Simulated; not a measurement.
## Simulated STM of Pb(111)-(√3×√3)R30°-O, hcp site: cost of one run

Plane-wave DFT, LDA, built-in PAW; Tersoff-Hamann images, but for the change named below. The cell holds 13 atoms.

Contents of input.yaml:

```yaml
crystal:
  lattice:
    - [6.0624871134, 0.0, 0.0]
    - [3.0312435567, 5.2502678503, 0.0]
    - [0.0, 0.0, 26.3420433246]
  atoms:
    - { symbol: Pb, position: [-1.7e-09, 0.0, 0.3226780814] }
    - { symbol: Pb, position: [0.333333335, 0.3333333317, 0.3226780814] }
    - { symbol: Pb, position: [0.6666666667, 0.6666666683, 0.3226780814] }
[... 4 atom lines left out ...]
    - { symbol: Pb, position: [0.3333333333, 0.6666666667, 0.5406861079] }
    - { symbol: Pb, position: [0.6666666667, 0.0, 0.5476731789] }
    - { symbol: Pb, position: [0.0061307073, 0.0, 0.6553449441] }
    - { symbol: Pb, position: [0.327202626, 0.3394640406, 0.6553449441] }
    - { symbol: Pb, position: [0.6666666667, 0.6605359594, 0.6553449441] }
    - { symbol: O, position: [0.6666666667, 1.0, 0.6946818493] }
kpoints:
  mp_grid: { grid: [12, 12, 1] }
hamiltonian:
  xc: lda
scf:
  occupations: { method: fermi_dirac, width: 0.05 }
  convergence: { dr2_threshold: 1.0e-09 }
  n_extra_bands: 26
efield:
  axis: 3
  dipole_correction: true
  ramp_position: 0.97
  ramp_width: 0.06
output:
  band_densities: [{ e_range: [-0.4, 0] }, { e_range: [0, 0.4] }]
  write_potential: true
  write_density: true
  volumetric_format: npy
```

The run is started by

```bash
$ dft run input.yaml --threads 4 --pin off --max-ram 6144MiB --backend cpu --events-out ev --progress --plain --runs-dir out
```

The cutoff in use is 420 eV. For reference, a run of the same kind (13 atoms, 3 k-points, 113 bands and 16,415 plane waves; 10 SCF cycles) took 10 s and 1.5 GiB on the same hardware.

What time and memory should one allow on 4 threads of Arm Neoverse V2, shared host?

A cutoff of 420 eV is a sphere of radius 10.5 Å⁻¹, so a cell of 838 Å³ holds about V·G³/6π² = 16,386 plane waves. At two electrons a band, the 174 electrons need 87 bands, and 26 more are carried. Symmetry cuts the 12×12×1 mesh from 144 to 19 points. The run has 19 k-points, 113 bands and 16,415 plane waves. Taking the work of a cycle as k-points × spins × bands × plane waves, that is 6.3 times the reference, or 65 s at the reference's 10 cycles. The run needed 9 SCF cycles, which makes it about 58 s. One copy of the wavefunctions takes 0.53 GiB at 16 bytes a coefficient, against 0.083 GiB in the reference; grids, projectors and work arrays come on top. Measured: about 67 s, with a peak of 3.1 GiB. The estimate holds within 25 %.

[Logs are printed without paths, hosts, clocks, repeated set-up lines and the standing remarks that a program may print on its own settings, such as how far it seeks lower states.]

[Hosts, paths, dates, database ids (printed as entryN), source tags and the programs' standing remarks are cut or masked in the printed files.]
